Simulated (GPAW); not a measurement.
# Calculated records

```
! title: A Pb chain with one Co atom in line: relaxation, then transmission at several levels
! method: GPAW LCAO, PAW setups; Landauer transmission from Green's functions with principal layers (ASE), zero bias (and 2 further levels or steps)
! program: GPAW 26.7.0
! settings of one run: DZP basis, PBE, grid spacing 0.18 Å, smearing width 0.1 eV, energies (-2, 2, 0.025) eV, broadening 0.0001 eV, 1×1×2 SCF mesh, 13 k-points along the leads, period 8.7 Å, temperature 300 K, bias (0.1, 0.2, 0.5, 1, 1.5, 2) V, collinear spin, starting moments on Co, summing to 2 μB
! cost: 7 runs, 59 min in all on 1 thread of Arm Neoverse V1, shared host (the runs of this entry)
! notes: The leads kept an estimated spacing and the cell its length, so the junction may be under some tension or compression. The geometry comes from the orbital basis, which tends to overbind, and kept the symmetry of the start, so a structure of lower symmetry may lie lower. Spin-orbit coupling is left out, which matters for the heavy atoms here. The currents use the zero-bias T(E) throughout, which holds only while the bias is small against the distance to the nearest feature. One magnetic start was tried; another order may lie lower.
! conductance: 1.74 G₀
! transmission at the Fermi level, mean of the spins: 1.73
! thermopower: -2.38 μV/K
CELL_PARAMETERS angstrom
9.00000 0.00000 0.00000
0.00000 9.00000 0.00000
0.00000 0.00000 36.86900
ATOMIC_POSITIONS crystal
Pb 0.50000 0.50000 0.03933
Pb 0.50000 0.50000 0.11799
Pb 0.50000 0.50000 0.19664
Pb 0.50000 0.50000 0.27530
Pb 0.50000 0.50000 0.35396
Pb 0.50000 0.50000 0.43174
Co 0.50000 0.50000 0.50000
Pb 0.50000 0.50000 0.56826
Pb 0.50000 0.50000 0.64604
Pb 0.50000 0.50000 0.72470
Pb 0.50000 0.50000 0.80336
Pb 0.50000 0.50000 0.88201
Pb 0.50000 0.50000 0.96067
```

[Logs are printed without paths, hosts, clocks, repeated set-up lines and the standing remarks that a program may print on its own settings, such as how far it seeks lower states.]

[Hosts, paths, dates, database ids (printed as entryN), source tags and the programs' standing remarks are cut or masked in the printed files.]
